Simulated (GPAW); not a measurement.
# Screening of a field by 2H-TaSSe monolayer

Wanted: the out-of-plane polarisability of 2H-TaSSe monolayer.

Program: GPAW 26.7.0. Level of theory: GPAW, PAW setups; layer in a repeated cell with vacuum, relaxation of atoms and in-plane cell, in the first sound run; inputs show where later runs differ. Results are calculated unless marked as measured.

### 1. Starting point

The cell holds 3 atoms: 1 Se, 1 Ta and 1 S. Its edges and angles: a = 3.405 Å, b = 3.405 Å, c = 19.625 Å, α = 90.0°, β = 90.0°, γ = 120.0°. Vacuum lies along c.

### 2. Relaxing the atoms

The atoms are relaxed first, since the surface dipole, and with it the work function, follows the positions of the outer layers.

Input file run.py:

```python
import json
import numpy as np
from ase import Atoms
from ase.filters import FrechetCellFilter
from ase.optimize import BFGS
from gpaw import GPAW, PW

slab = Atoms(
    ['Se', 'Ta', 'S'],
    positions=[
        [-0.00000, 1.96588, 8.00000],
        [0.00000, 0.00000, 9.92297],
        [-0.00000, 1.96588, 11.62454]],
    cell=[[3.405, 0.0, 0.0], [-1.7025, 2.94882, 0.0], [0.0, 0.0, 19.6245]],
    pbc=[True, True, True])

slab.calc = GPAW(mode=PW(600), xc='PBE', kpts={'size': (9, 9, 1), 'gamma': True},
                 occupations={'name': 'fermi-dirac', 'width': 0.05}, nbands='160%',
                 convergence={'density': 1e-05}, maxiter=200,
                 symmetry={'tolerance': 1e-3}, txt='slab.txt')
result = {}
# The in-plane cell is free; stress needs a cell that repeats along all three vectors
path = []
opt = BFGS(FrechetCellFilter(slab, mask=[1, 1, 0, 0, 0, 1]), maxstep=0.2)
opt.attach(lambda: path.append((slab.get_potential_energy(), slab.positions.tolist(), slab.get_forces().tolist())))
result['relaxed'] = bool(opt.run(fmax=0.02, steps=45))
result['path'] = path
result['cell'] = slab.cell.tolist()
print('in-plane lattice', slab.cell.cellpar().round(4)[[0, 1, 5]])
energy = slab.get_potential_energy()
fermi = slab.calc.get_fermi_level()
v = slab.calc.get_electrostatic_potential().mean((0, 1)) - fermi
n = slab.calc.get_pseudo_density().mean((0, 1))
L = slab.cell[2, 2]
z = np.arange(len(v)) * L / len(v)
low, high = slab.positions[:, 2].min(), slab.positions[:, 2].max()
below, above = np.interp([low - 5.8, high + 5.8], z, v)
slopes = [np.interp(x, z, np.gradient(v, z)) for x in (low - 5.8, high + 5.8)]
eps = np.array([[slab.calc.get_eigenvalues(k, s) for k in range(len(slab.calc.get_ibz_k_points()))]
                for s in range(slab.calc.get_number_of_spins())]) - fermi
top, bottom = eps[eps < 0].max(), eps[eps > 0].min()
dipole = slab.get_dipole_moment()[2]
print(f'energy {energy:.4f} eV, Fermi level {fermi:.4f} eV, dipole {dipole:.5f} e A')
print(f'potential 5.8 A off the faces, from the Fermi level: lower {below:.4f} eV, upper {above:.4f} eV')
print(f'slope of the potential there: lower {slopes[0]:.5f}, upper {slopes[1]:.5f} eV/A')
print(f'nearest levels on the mesh: {top:.4f} and {bottom:.4f} eV')
print('magnetic moment', round(slab.get_magnetic_moment(), 3))
result.update(energy=energy, fermi=fermi, dipole=dipole, below=below, above=above, slopes=slopes, edges=[top, bottom],
              z=z.tolist(), v=v.tolist(), n=n.tolist(), positions=slab.positions.tolist(),
              forces=slab.get_forces(apply_constraint=False).tolist(), moments=slab.get_magnetic_moments().tolist())
json.dump(result, open('result.json', 'w'))
```

Run with:

```
$ OMP_NUM_THREADS=1 OPENBLAS_NUM_THREADS=1 python run.py
```

What it wrote:

```text
Step          Energy          fmax
BFGS:    0      -19.759456        2.493265
BFGS:    1      -19.936350        2.082757
BFGS:    2      -20.220577        0.873657
BFGS:    3      -20.257925        0.351303
BFGS:    4      -20.264170        0.342093
BFGS:    5      -20.279716        0.139844
BFGS:    6      -20.281321        0.070097
BFGS:    7      -20.281583        0.025596
BFGS:    8      -20.281597        0.011065
in-plane lattice [  3.4091   3.4091 120.    ]
energy -20.2709 eV, Fermi level -1.5877 eV, dipole -0.01889 e A
potential 5.8 A off the faces, from the Fermi level: lower 5.5690 eV, upper 5.6522 eV
slope of the potential there: lower -0.01735, upper -0.01735 eV/A
nearest levels on the mesh: -0.0358 and 0.0078 eV
magnetic moment 0.0
```

Elapsed: 2.5 min, on 1 thread of INTEL XEON PLATINUM 8581C at 2.10GHz (Emerald Rapids), shared host; peak memory 0.32 GiB.

Numbers from this step:

* dipole along the normal: -0.01889 e·Å
* levels nearest the Fermi level on the mesh: -0.03583, 0.007779 eV from the Fermi level

Table of electrostatic potential energy of an electron (without an applied field's), less the Fermi level, planar mean by z:

```tsv
z (Å)	electrostatic potential energy of an electron (without an applied field's), less the Fermi level, planar mean (eV)
0	5.61
1	5.59
2	5.58
3	5.56
4	5.54
5	5.52
6	5.44
7	4.09
8	-15.0
9	-4.45
10	-19.4
11	-8.12
12	-1.38
13	5.42
14	5.70
15	5.69
16	5.67
17	5.66
18	5.64
19	5.62
```

Table of pseudo valence density, planar mean by z:

```tsv
z (Å)	pseudo valence density, planar mean (e/Å³)
4	8.2e-6
5	1.7e-4
6	0.00347
7	0.0705
8	0.282
9	0.396
10	1.13
11	0.466
12	0.285
13	0.0178
14	7.1e-4
15	3.1e-5
```

The relaxation lowered the energy of the cell by 0.527 eV (energies extrapolated to zero smearing; the optimiser's log prints free energies). The largest force left on a free atom is 0.011 eV/Å.

### 3. Plane waves, PBE

With the geometry fixed, the planar mean of the potential gives the vacuum level on each side.

This step: GPAW, PAW setups; slab in vacuum (GPAW 26.7.0).

The cell differs from the one that the last finished run ended in (c 19.625 → 19.234 Å).

run.py: that of step 2 with these lines changed.

```diff
@@ -3,4 +3,2 @@
 from ase import Atoms
-from ase.filters import FrechetCellFilter
-from ase.optimize import BFGS
 from gpaw import GPAW, PW
@@ -10,21 +8,14 @@
     positions=[
-        [-0.00000, 1.96588, 8.00000],
-        [0.00000, 0.00000, 9.92297],
-        [-0.00000, 1.96588, 11.62454]],
-    cell=[[3.405, 0.0, 0.0], [-1.7025, 2.94882, 0.0], [0.0, 0.0, 19.6245]],
-    pbc=[True, True, True])
+        [-0.00000, 1.96823, 8.00000],
+        [-0.00000, 0.00000, 9.72529],
+        [-0.00000, 1.96823, 11.23414]],
+    cell=[[3.40907, 0.0, 0.0], [-1.70453, 2.95234, 0.0], [0.0, 0.0, 19.2341]],
+    pbc=[True, True, False])
 
-slab.calc = GPAW(mode=PW(600), xc='PBE', kpts={'size': (9, 9, 1), 'gamma': True},
+slab.calc = GPAW(mode=PW(400), xc='PBE', kpts={'size': (9, 9, 1), 'gamma': True},
                  occupations={'name': 'fermi-dirac', 'width': 0.05}, nbands='160%',
                  convergence={'density': 1e-05}, maxiter=200,
+                 poissonsolver={'dipolelayer': 'xy'},
                  symmetry={'tolerance': 1e-3}, txt='slab.txt')
 result = {}
-# The in-plane cell is free; stress needs a cell that repeats along all three vectors
-path = []
-opt = BFGS(FrechetCellFilter(slab, mask=[1, 1, 0, 0, 0, 1]), maxstep=0.2)
-opt.attach(lambda: path.append((slab.get_potential_energy(), slab.positions.tolist(), slab.get_forces().tolist())))
-result['relaxed'] = bool(opt.run(fmax=0.02, steps=45))
-result['path'] = path
-result['cell'] = slab.cell.tolist()
-print('in-plane lattice', slab.cell.cellpar().round(4)[[0, 1, 5]])
 energy = slab.get_potential_energy()
```

What it wrote:

```text
energy -20.2415 eV, Fermi level -1.5076 eV, dipole -0.01376 e A
potential 5.8 A off the faces, from the Fermi level: lower 5.4886 eV, upper 5.7374 eV
slope of the potential there: lower -0.00000, upper 0.00003 eV/A
nearest levels on the mesh: -0.0360 and 0.0078 eV
magnetic moment 0.0
```

The job ended after 13 s (1 thread; peak memory 0.18 GiB).

This step gave:

```yaml
dipole_along_the_normal: -0.01376 e·Å
levels_nearest_the_fermi_level_on_the_mesh: -0.03602, 0.007770 eV from the Fermi level
upper_work_function: 5.737 eV
lower_work_function: 5.489 eV
```

Electrostatic potential energy of an electron (without an applied field's), less the Fermi level, planar mean against z:

z (Å), electrostatic potential energy of an electron (without an applied field's), less the Fermi level, planar mean (eV) and a bar from the least value:
```
      0.0        5.6 ##############################
      0.5        5.5 ##############################
      1.0        5.5 ##############################
      1.5        5.5 ##############################
      2.0        5.5 ##############################
      2.5        5.5 ##############################
      3.0        5.5 ##############################
      3.5        5.5 ##############################
      4.0        5.5 ##############################
      4.5        5.5 ##############################
      5.0        5.5 ##############################
      5.5        5.5 ##############################
      6.0        5.4 ##############################
      6.5        4.9 #############################
      7.0        2.9 ###########################
      7.5       -5.1 #################
      8.0      -18.5 
      8.5       -7.4 ##############
      9.0       -6.0 ###############
      9.5      -17.2 ##
     10.0      -16.1 ###
     10.5       -6.6 ###############
     11.0      -12.5 #######
     11.5       -9.9 ###########
     12.0        1.8 #########################
     12.5        4.9 #############################
     13.0        5.6 ##############################
     13.5        5.7 ##############################
     14.0        5.7 ##############################
     14.5        5.7 ##############################
     15.0        5.7 ##############################
     15.5        5.7 ##############################
     16.0        5.7 ##############################
     16.5        5.7 ##############################
     17.0        5.7 ##############################
     17.5        5.7 ##############################
     18.0        5.7 ##############################
     18.5        5.7 ##############################
     19.0        5.7 ##############################
```

The pseudo valence density, planar mean by z:

```tsv
z (Å)	pseudo valence density, planar mean (e/Å³)
0.00	0
0.64	0
1.28	0
1.92	0
2.56	1.3e-6
3.21	0
3.85	1.2e-5
4.49	6.3e-5
5.34	8.4e-4
5.98	0.00587
6.63	0.0415
7.27	0.233
7.91	0.222
8.55	0.431
9.19	0.529
9.83	1.12
10.47	0.470
11.11	0.400
11.75	0.310
12.40	0.0637
13.04	0.00817
13.68	0.00104
14.53	6.8e-5
15.17	1.0e-5
15.81	0
16.46	0
17.10	0
17.74	0
18.38	0
19.02	0
```

The potential is flat to 2.6e-5 eV/Å where it is read, so the vacuum is wide enough.

### 4. Field on

A uniform field along the normal polarises the slab; the atoms stay fixed, so this is the electronic response alone.

run.py: that of step 3 with these lines changed.

```diff
@@ -4,2 +4,3 @@
 from gpaw import GPAW, PW
+from gpaw.external import ConstantElectricField
 
@@ -18,2 +19,3 @@
                  poissonsolver={'dipolelayer': 'xy'},
+                 external=ConstantElectricField(-0.2, [0, 0, 1]),
                  symmetry={'tolerance': 1e-3}, txt='slab.txt')
```

What it wrote:

```text
energy -20.2502 eV, Fermi level -1.5018 eV, dipole -0.07290 e A
potential 5.8 A off the faces, from the Fermi level: lower 4.9483 eV, upper 6.2590 eV
slope of the potential there: lower 0.00000, upper 0.00003 eV/A
nearest levels on the mesh: -0.0347 and 0.0084 eV
magnetic moment 0.0
```

Elapsed: 36 s, on 1 thread; peak memory 0.26 GiB.

This step gave:

```
dipole along the normal                                         : -0.07290 e·Å
levels nearest the Fermi level on the mesh                      : -0.03471, 0.008364 eV from the Fermi level
potential below the slab, the applied field's own ramp left out : 4.948 eV from the Fermi level
potential above the slab, the applied field's own ramp left out : 6.259 eV from the Fermi level
```

Electrostatic potential energy of an electron (without an applied field's), less the Fermi level, planar mean against z:

```tsv
z (Å)	electrostatic potential energy of an electron (without an applied field's), less the Fermi level, planar mean (eV)
0	5.60
1	4.95
2	4.95
3	4.95
4	4.95
5	4.94
6	4.84
7	2.46
8	-18.8
9	-6.12
10	-16.1
11	-12.2
12	2.19
13	6.08
14	6.25
15	6.26
16	6.26
17	6.26
18	6.26
19	6.03
```

The dipole is now -0.0729 e Å, against -0.014 in the run without a field.

### 5. Field on

run.py: that of step 4 with these lines changed.

```diff
@@ -19,3 +19,3 @@
                  poissonsolver={'dipolelayer': 'xy'},
-                 external=ConstantElectricField(-0.2, [0, 0, 1]),
+                 external=ConstantElectricField(-0.1, [0, 0, 1]),
                  symmetry={'tolerance': 1e-3}, txt='slab.txt')
```

What it wrote:

```text
energy -20.2444 eV, Fermi level -1.5043 eV, dipole -0.04337 e A
potential 5.8 A off the faces, from the Fermi level: lower 5.2179 eV, upper 5.9976 eV
slope of the potential there: lower 0.00000, upper 0.00003 eV/A
nearest levels on the mesh: -0.0353 and 0.0081 eV
magnetic moment 0.0
```

It took 37 s on 1 thread; peak memory 0.25 GiB.

This step gave:

| Quantity | Value |
| --- | --- |
| dipole along the normal | -0.04337 e·Å |
| levels nearest the Fermi level on the mesh | -0.03535, 0.008063 eV from the Fermi level |
| potential below the slab, the applied field's own ramp left out | 5.218 eV from the Fermi level |
| potential above the slab, the applied field's own ramp left out | 5.998 eV from the Fermi level |

Table of electrostatic potential energy of an electron (without an applied field's), less the Fermi level, planar mean by z:

z (Å), electrostatic potential energy of an electron (without an applied field's), less the Fermi level, planar mean (eV) and a bar from the least value:
```
      0.0        5.6 ##############################
      0.5        5.2 #############################
      1.0        5.2 #############################
      1.5        5.2 #############################
      2.0        5.2 #############################
      2.5        5.2 #############################
      3.0        5.2 #############################
      3.5        5.2 #############################
      4.0        5.2 #############################
      4.5        5.2 #############################
      5.0        5.2 #############################
      5.5        5.2 #############################
      6.0        5.1 #############################
      6.5        4.7 ############################
      7.0        2.7 ##########################
      7.5       -5.3 ################
      8.0      -18.6 
      8.5       -7.5 ##############
      9.0       -6.1 ###############
      9.5      -17.2 ##
     10.0      -16.1 ###
     10.5       -6.5 ###############
     11.0      -12.4 ########
     11.5       -9.7 ###########
     12.0        2.0 #########################
     12.5        5.2 #############################
     13.0        5.8 ##############################
     13.5        6.0 ##############################
     14.0        6.0 ##############################
     14.5        6.0 ##############################
     15.0        6.0 ##############################
     15.5        6.0 ##############################
     16.0        6.0 ##############################
     16.5        6.0 ##############################
     17.0        6.0 ##############################
     17.5        6.0 ##############################
     18.0        6.0 ##############################
     18.5        6.0 ##############################
     19.0        5.9 ##############################
```

The dipole is now -0.0434 e Å, against -0.014 in the run without a field.

### 6. In a field

run.py: that of step 5 with these lines changed.

```diff
@@ -19,3 +19,3 @@
                  poissonsolver={'dipolelayer': 'xy'},
-                 external=ConstantElectricField(-0.1, [0, 0, 1]),
+                 external=ConstantElectricField(-0.05, [0, 0, 1]),
                  symmetry={'tolerance': 1e-3}, txt='slab.txt')
```

What it wrote:

```text
energy -20.2426 eV, Fermi level -1.5059 eV, dipole -0.02861 e A
potential 5.8 A off the faces, from the Fermi level: lower 5.3531 eV, upper 5.8674 eV
slope of the potential there: lower 0.00000, upper 0.00003 eV/A
nearest levels on the mesh: -0.0357 and 0.0079 eV
magnetic moment 0.0
```

The job ended after 34 s (1 thread; peak memory 0.26 GiB).

Electrostatic potential energy of an electron (without an applied field's), less the Fermi level, planar mean against z:

```tsv
z (Å)	electrostatic potential energy of an electron (without an applied field's), less the Fermi level, planar mean (eV)
0.0	5.61
0.5	5.35
1.0	5.35
1.5	5.35
2.0	5.35
2.5	5.35
3.0	5.35
3.5	5.35
4.0	5.35
4.5	5.35
5.0	5.35
5.5	5.33
6.0	5.23
6.5	4.80
7.0	2.81
7.5	-5.23
8.0	-18.5
8.5	-7.41
9.0	-6.03
9.5	-17.2
10.0	-16.1
10.5	-6.51
11.0	-12.4
11.5	-9.83
12.0	1.86
12.5	5.05
13.0	5.70
13.5	5.83
14.0	5.86
14.5	5.87
15.0	5.87
15.5	5.87
16.0	5.87
16.5	5.87
17.0	5.87
17.5	5.87
18.0	5.87
18.5	5.87
19.0	5.78
```

### 7. Field on

run.py: that of step 6 with these lines changed.

```diff
@@ -19,3 +19,3 @@
                  poissonsolver={'dipolelayer': 'xy'},
-                 external=ConstantElectricField(-0.05, [0, 0, 1]),
+                 external=ConstantElectricField(0.05, [0, 0, 1]),
                  symmetry={'tolerance': 1e-3}, txt='slab.txt')
```

What it wrote:

```text
energy -20.2412 eV, Fermi level -1.5095 eV, dipole 0.00092 e A
potential 5.8 A off the faces, from the Fermi level: lower 5.6243 eV, upper 5.6076 eV
slope of the potential there: lower -0.00000, upper 0.00002 eV/A
nearest levels on the mesh: -0.0364 and 0.0076 eV
magnetic moment 0.0
```

It took 37 s on 1 thread; peak memory 0.26 GiB.

### 8. In a field

run.py: that of step 7 with these lines changed.

```diff
@@ -19,3 +19,3 @@
                  poissonsolver={'dipolelayer': 'xy'},
-                 external=ConstantElectricField(0.05, [0, 0, 1]),
+                 external=ConstantElectricField(0.1, [0, 0, 1]),
                  symmetry={'tolerance': 1e-3}, txt='slab.txt')
```

What it wrote:

```text
energy -20.2416 eV, Fermi level -1.5116 eV, dipole 0.01569 e A
potential 5.8 A off the faces, from the Fermi level: lower 5.7603 eV, upper 5.4781 eV
slope of the potential there: lower -0.00000, upper 0.00002 eV/A
nearest levels on the mesh: -0.0367 and 0.0075 eV
magnetic moment 0.0
```

Wall time 34 s (1 thread); peak memory 0.26 GiB.

The dipole is now 0.0157 e Å, against -0.014 in the run without a field.

### 9. In a field

run.py: that of step 8 with these lines changed.

```diff
@@ -19,3 +19,3 @@
                  poissonsolver={'dipolelayer': 'xy'},
-                 external=ConstantElectricField(0.1, [0, 0, 1]),
+                 external=ConstantElectricField(0.2, [0, 0, 1]),
                  symmetry={'tolerance': 1e-3}, txt='slab.txt')
```

What it wrote:

```text
energy -20.2446 eV, Fermi level -1.5163 eV, dipole 0.04525 e A
potential 5.8 A off the faces, from the Fermi level: lower 6.0334 eV, upper 5.2198 eV
slope of the potential there: lower -0.00001, upper 0.00002 eV/A
nearest levels on the mesh: -0.0374 and 0.0072 eV
magnetic moment 0.0
```

Wall time 37 s (1 thread); peak memory 0.26 GiB.

Electrostatic potential energy of an electron (without an applied field's), less the Fermi level, planar mean against z:

```tsv
z (Å)	electrostatic potential energy of an electron (without an applied field's), less the Fermi level, planar mean (eV)
0	5.63
1	6.03
2	6.03
3	6.03
4	6.03
5	6.03
6	5.90
7	3.40
8	-18.2
9	-5.89
10	-16.2
11	-12.8
12	1.31
13	5.07
14	5.21
15	5.22
16	5.22
17	5.22
18	5.22
19	5.36
```

The dipole is now 0.0452 e Å, against -0.014 in the run without a field.

[end of part 1 of 2]

[Logs are printed without paths, hosts, clocks, repeated set-up lines and the standing remarks that a program may print on its own settings, such as how far it seeks lower states.]

[Hosts, paths, dates, database ids (printed as entryN), source tags and the programs' standing remarks are cut or masked in the printed files.]
